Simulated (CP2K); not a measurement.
**NEXAFS of water trimer from linear-response TDDFT**

Aim: the absorption lines of gas-phase water trimer (O K edge), atom by atom, and how they depend on functional, basis and the core-level correction.

Method: linear-response TDDFT with core-valence separation, all-electron GAPW, in CP2K 2026.2.

This is a report of a sequence of runs, with most program output left out.

## 1. The structure

Bond lengths: O1–H4 0.971 Å, O1–H5 0.988 Å, O2–H6 0.971 Å, O2–H7 0.988 Å, O3–H8 0.971 Å, O3–H9 0.988 Å. Angles: H4–O1–H5 101.2°, H6–O2–H7 101.2°, H8–O3–H9 101.2°.

## 2. Relaxing the start structure

The start structure is a rough guess, built from the bonding pattern.

run.inp

```
&GLOBAL
  PROJECT mol
  RUN_TYPE GEO_OPT
  PRINT_LEVEL LOW
  PREFERRED_DIAG_LIBRARY SCALAPACK
&END GLOBAL
&MOTION
  &GEO_OPT
    OPTIMIZER BFGS
    MAX_ITER 160
    MAX_FORCE 1.0E-3
    RMS_FORCE 6.0E-4
    MAX_DR 2.0E-2
    RMS_DR 1.0E-2
  &END GEO_OPT
&END MOTION
&FORCE_EVAL
  &DFT
    BASIS_SET_FILE_NAME BASIS_MOLOPT_UZH
    POTENTIAL_FILE_NAME POTENTIAL_UZH
    CHARGE 0
    &MGRID
      CUTOFF 320
      REL_CUTOFF 40
    &END MGRID
    &SCF
      EPS_SCF 1.0E-6
      MAX_SCF 60
    &END SCF
    &XC
      &XC_FUNCTIONAL PBE
      &END XC_FUNCTIONAL
    &END XC
  &END DFT
  &SUBSYS
    &CELL
      ABC 11 11 11
      PERIODIC XYZ
    &END CELL
    &TOPOLOGY
      &CENTER_COORDINATES
      &END CENTER_COORDINATES
    &END TOPOLOGY
    &COORD
      O    -1.063600   -1.062200   -0.528100
      O     0.974900    0.729500   -1.027500
      O     0.088700    0.332700    1.555600
      H    -1.456100   -1.543400   -1.274900
      H    -0.384800   -0.513400   -0.990000
      H     1.693400    1.364300   -1.182600
      H     0.871900    0.793200   -0.047400
      H    -0.237300    0.179000    2.457500
      H    -0.487100   -0.279800    1.037300
    &END COORD
    &KIND O
      BASIS_SET TZV2P-MOLOPT-PBE-GTH-q6
      POTENTIAL GTH-PBE-q6
    &END KIND
    &KIND H
      BASIS_SET TZV2P-MOLOPT-PBE-GTH-q1
      POTENTIAL GTH-PBE-q1
    &END KIND
  &END SUBSYS
&END FORCE_EVAL
```

Command:

```sh
$ OMP_NUM_THREADS=2 cp2k.psmp -i run.inp -o run.out
```

The job ended after 11 min (2 threads of Arm Neoverse V2, shared host; peak memory 0.74 GiB; 17 min of CPU time).

The optimisation converged. Bond lengths (Å): O–H 0.970 to 0.992.

## 3. O K edge, PBEh(45%), aug-cc-pVDZ

These atoms are excited: O1 (bonded to 2 H, gives 1 H bond, takes 1), O2 (bonded to 2 H, gives 1 H bond, takes 1) and O3 (bonded to 2 H, gives 1 H bond, takes 1).

run.inp

```
&GLOBAL
  PROJECT mol
  RUN_TYPE ENERGY
  PRINT_LEVEL LOW
  PREFERRED_DIAG_LIBRARY SCALAPACK
&END GLOBAL
&FORCE_EVAL
  &DFT
    BASIS_SET_FILE_NAME EMSL_BASIS_SETS
    POTENTIAL_FILE_NAME POTENTIAL
    AUTO_BASIS RI_XAS MEDIUM
    CHARGE 0
    &MGRID
      CUTOFF 300
      REL_CUTOFF 50
      NGRIDS 5
    &END MGRID
    &QS
      METHOD GAPW
    &END QS
    &POISSON
      PERIODIC NONE
      PSOLVER WAVELET
    &END POISSON
    &SCF
      SCF_GUESS ATOMIC
      EPS_SCF 1.0E-07
      MAX_SCF 60
    &END SCF
    &XC
      &XC_FUNCTIONAL
        &HYB_GGA_XC_PBEH
          _BETA 0.45
        &END HYB_GGA_XC_PBEH
      &END XC_FUNCTIONAL
      &HF
        FRACTION 0.45
        &MEMORY
          MAX_MEMORY 4800
        &END MEMORY
      &END HF
    &END XC
    &XAS_TDP
      &DONOR_STATES
        DEFINE_EXCITED BY_INDEX
        ATOM_LIST 1 2 3
        STATE_TYPES 1s 1s 1s
        N_SEARCH 3
        LOCALIZE
      &END DONOR_STATES
      TAMM_DANCOFF T
      N_EXCITED 24
      GRID O 150 200
      &KERNEL
        RI_REGION 3
        &XC_FUNCTIONAL
          &HYB_GGA_XC_PBEH
            _BETA 0.45
          &END HYB_GGA_XC_PBEH
        &END XC_FUNCTIONAL
        &EXACT_EXCHANGE
          FRACTION 0.45
        &END EXACT_EXCHANGE
      &END KERNEL
    &END XAS_TDP
    &LOCALIZE
    &END LOCALIZE
  &END DFT
  &SUBSYS
    &CELL
      ABC 12 12 12
      PERIODIC NONE
    &END CELL
    &TOPOLOGY
      &CENTER_COORDINATES
      &END CENTER_COORDINATES
    &END TOPOLOGY
    &COORD
      O    -0.936499   -1.140129   -0.561437
      O     1.082664    0.695641   -1.015100
      O     0.076580    0.238845    1.550510
      H    -1.808718   -0.898402   -0.912222
      H    -0.294127   -0.541261   -1.021453
      H     0.875578    1.596867   -1.311198
      H     0.974904    0.725672   -0.030018
      H     0.463279   -0.258130    2.288983
      H    -0.433661   -0.419103    1.011935
    &END COORD
    &KIND O
      BASIS_SET aug-cc-pVDZ
      POTENTIAL ALL
    &END KIND
    &KIND H
      BASIS_SET aug-cc-pVDZ
      POTENTIAL ALL
    &END KIND
  &END SUBSYS
&END FORCE_EVAL
```

The job ended after 34 s (2 threads; peak memory 1.2 GiB).

123 basis functions. The leading line of an atom is its first one with 35 % of the strongest within 2.5 eV of its lowest line over the strength cut. The first lines with a strength over 0.0015, states within 0.01 eV together:

| atom | energy (eV) | states | strength, one atom |
| --- | --- | --- | --- |
| O1 (bonded to 2 H, gives 1 H bond, takes 1) | 529.98 | 1 | 0.0143 |
|  | 531.71 | 1 | 0.0102 |
|  | 532.03 | 1 | 0.0093 |
|  | 532.62 | 1 | 0.0063 |
|  | 533.20 | 1 | 0.0045 |
|  | 533.42 | 1 | 0.0088 |
|  | 533.66 | 1 | 0.0022 |
| O2 (bonded to 2 H, gives 1 H bond, takes 1) | 530.00 | 1 | 0.0141 |
|  | 531.71 | 1 | 0.0111 |
|  | 531.97 | 1 | 0.0098 |
|  | 532.76 | 1 | 0.0057 |
|  | 533.07 | 1 | 0.0052 |
|  | 533.43 | 1 | 0.0072 |
|  | 533.86 | 1 | 0.0035 |
| O3 (bonded to 2 H, gives 1 H bond, takes 1) | 529.96 | 1 | 0.0133 |
|  | 531.43 | 1 | 0.0085 |
|  | 531.91 | 1 | 0.0090 |
|  | 532.70 | 1 | 0.0076 |
|  | 533.00 | 1 | 0.0049 |
|  | 533.02 | 1 | 0.0074 |
|  | 533.68 | 1 | 0.0072 |

On this uncorrected scale the thresholds (GW2X ionisation energy less its shift, from the run below) lie at O1 533.2, O2 533.2 and O3 533.1 eV; lines above them are discretised continuum.

Broadened with Gaussians of full width 0.5 eV, alike atoms added (oscillator strength per eV; rows of zeros left out):

| E (eV) | sum | O1 | O2 | O3 |
| --- | --- | --- | --- | --- |
| 529.50 | 0.006 | 0.002 | 0.002 | 0.002 |
| 529.75 | 0.044 | 0.015 | 0.014 | 0.015 |
| 530.00 | 0.077 | 0.027 | 0.026 | 0.024 |
| 530.25 | 0.035 | 0.012 | 0.013 | 0.010 |
| 530.50 | 0.004 | 0.001 | 0.002 | 0.001 |
| 531.00 | 0.002 | 0.000 | 0.000 | 0.002 |
| 531.25 | 0.015 | 0.002 | 0.002 | 0.011 |
| 531.50 | 0.045 | 0.013 | 0.014 | 0.018 |
| 531.75 | 0.076 | 0.026 | 0.031 | 0.018 |
| 532.00 | 0.067 | 0.025 | 0.027 | 0.016 |
| 532.25 | 0.029 | 0.013 | 0.009 | 0.006 |
| 532.50 | 0.029 | 0.012 | 0.006 | 0.011 |
| 532.75 | 0.049 | 0.011 | 0.014 | 0.024 |
| 533.00 | 0.055 | 0.010 | 0.016 | 0.028 |
| 533.25 | 0.053 | 0.021 | 0.017 | 0.015 |
| 533.50 | 0.052 | 0.022 | 0.018 | 0.012 |
| 533.75 | 0.060 | 0.018 | 0.027 | 0.016 |
| 534.00 | 0.081 | 0.030 | 0.037 | 0.014 |
| 534.25 | 0.082 | 0.027 | 0.027 | 0.029 |
| 534.50 | 0.073 | 0.015 | 0.022 | 0.036 |
| 534.75 | 0.048 | 0.013 | 0.013 | 0.023 |
| 535.00 | 0.037 | 0.017 | 0.009 | 0.011 |
| 535.25 | 0.026 | 0.017 | 0.005 | 0.004 |
| 535.50 | 0.023 | 0.011 | 0.003 | 0.009 |
| 535.75 | 0.034 | 0.009 | 0.008 | 0.017 |
| 536.00 | 0.040 | 0.011 | 0.017 | 0.013 |
| 536.25 | 0.025 | 0.008 | 0.012 | 0.005 |
| 536.50 | 0.014 | 0.006 | 0.005 | 0.003 |
| 536.75 | 0.011 | 0.004 | 0.004 | 0.003 |
| 537.00 | 0.009 | 0.003 | 0.004 | 0.002 |
| 537.25 | 0.009 | 0.003 | 0.003 | 0.003 |
| 537.50 | 0.010 | 0.005 | 0.002 | 0.002 |
| 537.75 | 0.006 | 0.003 | 0.002 | 0.001 |
| 538.00 | 0.003 | 0.001 | 0.001 | 0.000 |
| 538.25 | 0.007 | 0.001 | 0.003 | 0.003 |
| 538.50 | 0.018 | 0.004 | 0.006 | 0.008 |
| 538.75 | 0.021 | 0.008 | 0.005 | 0.008 |
| 539.00 | 0.011 | 0.006 | 0.002 | 0.003 |
| 539.25 | 0.005 | 0.003 | 0.001 | 0.001 |

## 4. GW2X correction, O K edge

Changed: GW2X switched on. The orbitals of the earlier run with this functional and basis are copied in, so most of the SCF is skipped.

run.inp, as its differences from that of step 3:

```diff
@@ -25,3 +25,3 @@
     &SCF
-      SCF_GUESS ATOMIC
+      SCF_GUESS RESTART
       EPS_SCF 1.0E-07
@@ -64,2 +64,4 @@
       &END KERNEL
+      &GW2X
+      &END GW2X
     &END XAS_TDP
```

Run time: 14 s. Hardware: 2 threads; peak memory 1.2 GiB.

The closing ENERGY line (-228.128 Ha) differs from the SCF total energy (-229.108 Ha); it is printed after the GW2X step and isn't used here.

Against PBEh(45%) in aug-cc-pVDZ, the leading lines move by +5.86 eV (O1, to 535.84), +5.86 eV (O2, to 535.86) and +5.83 eV (O3, to 535.79).

| atom | GW2X shift (eV) | core ionisation energy (eV) | leading line (eV) | term value (eV) |
| --- | --- | --- | --- | --- |
| O1 | 5.86 | 539.06 | 535.84 | 3.22 |
| O2 | 5.87 | 539.07 | 535.86 | 3.21 |
| O3 | 5.84 | 538.89 | 535.79 | 3.10 |

## 5. Another functional, O K edge

Changed: functional from PBEh(45%) to PBE0.

run.inp, as its differences from that of step 3:

```diff
@@ -32,3 +32,2 @@
         &HYB_GGA_XC_PBEH
-          _BETA 0.45
         &END HYB_GGA_XC_PBEH
@@ -36,3 +35,3 @@
       &HF
-        FRACTION 0.45
+        FRACTION 0.25
         &MEMORY
@@ -57,3 +56,2 @@
           &HYB_GGA_XC_PBEH
-            _BETA 0.45
           &END HYB_GGA_XC_PBEH
@@ -61,3 +59,3 @@
         &EXACT_EXCHANGE
-          FRACTION 0.45
+          FRACTION 0.25
         &END EXACT_EXCHANGE
```

Run time: 33 s. Hardware: 2 threads; peak memory 1.2 GiB.

Against PBEh(45%) in aug-cc-pVDZ, the leading lines move by -8.59 eV (O1, to 521.39), -8.60 eV (O2, to 521.40) and -8.63 eV (O3, to 521.33); the strength of O1's goes from 0.0143 to 0.0059. The next line of O1 over the strength cut lies 1.07 eV higher, against 1.73.

## 6. Another basis, O K edge

Changed: basis from aug-cc-pVDZ to 6-31G*.

run.inp, as its differences from that of step 3:

```diff
@@ -89,3 +89,3 @@
     &KIND O
-      BASIS_SET aug-cc-pVDZ
+      BASIS_SET 6-31G*
       POTENTIAL ALL
@@ -93,3 +93,3 @@
     &KIND H
-      BASIS_SET aug-cc-pVDZ
+      BASIS_SET 6-31G*
       POTENTIAL ALL
```

Wall time 20 s (2 threads); peak memory 1 GiB.

Against PBEh(45%) in aug-cc-pVDZ, the leading lines move by +0.53 eV (O1, to 530.51), +0.52 eV (O2, to 530.52) and +0.54 eV (O3, to 530.50); the strength of O1's goes from 0.0143 to 0.0243. The next line of O1 over the strength cut lies 2.30 eV higher, against 1.73.

| atom | energy (eV) | states | strength, one atom |
| --- | --- | --- | --- |
| O1 (bonded to 2 H, gives 1 H bond, takes 1) | 530.51 | 1 | 0.0243 |
|  | 532.81 | 1 | 0.0319 |
|  | 533.97 | 1 | 0.0140 |
|  | 535.17 | 1 | 0.0072 |
| O2 (bonded to 2 H, gives 1 H bond, takes 1) | 530.52 | 1 | 0.0243 |
|  | 532.76 | 1 | 0.0339 |
|  | 533.86 | 1 | 0.0135 |
|  | 535.32 | 1 | 0.0063 |
| O3 (bonded to 2 H, gives 1 H bond, takes 1) | 530.50 | 1 | 0.0237 |
|  | 532.72 | 1 | 0.0269 |
|  | 533.72 | 1 | 0.0154 |
|  | 535.06 | 1 | 0.0098 |

## 7. The O K edge level by level

| level | exact exchange (%) | O1 (eV) | O2 (eV) | O3 (eV) |
| --- | --- | --- | --- | --- |
| PBE0 | 25 | 521.39 | 521.40 | 521.33 |
| PBEh(45%) | 45 | 529.98 | 530.00 | 529.96 |
| PBEh(45%) + GW2X | 45 | 535.84 | 535.86 | 535.79 |

Leading lines.

## 8. Summary of results

```
O 1s ionisation energy, PBEh(45%) + GW2X  : O1 539.06, O2 539.07 and O3 538.89 eV
O K edge, leading lines, PBEh(45%) + GW2X : O1 535.84 eV, O2 535.86 eV and O3 535.79 eV
```

What this shows: At the O K edge the leading line of O1 moves from 521.4 eV (PBE0) to 530.0 eV (PBEh(45%)); with GW2X it lies at 535.8 eV (PBEh(45%)). At PBEh(45%) + GW2X the leading lines run from O3 (bonded to 2 H, gives 1 H bond, takes 1) to O2 (bonded to 2 H, gives 1 H bond, takes 1) over 0.07 eV. Lines are vertical, at one geometry, with no vibrational structure. GW2X ionisation energies and lines can be off by 1 to 2 eV either way, and a good line position may hide errors that cancel. These values hold no scalar relativity, about 0.4 eV for O 1s. Rydberg lines, and the discretised continuum above threshold, depend on the basis and the box. This is one low-energy arrangement of the cluster, relaxed without a dispersion correction; others exist.

[Logs are printed without paths, hosts, clocks, repeated set-up lines and the standing remarks that a program may print on its own settings, such as how far it seeks lower states.]

[Hosts, paths, dates, database ids (printed as entryN), source tags and the programs' standing remarks are cut or masked in the printed files.]
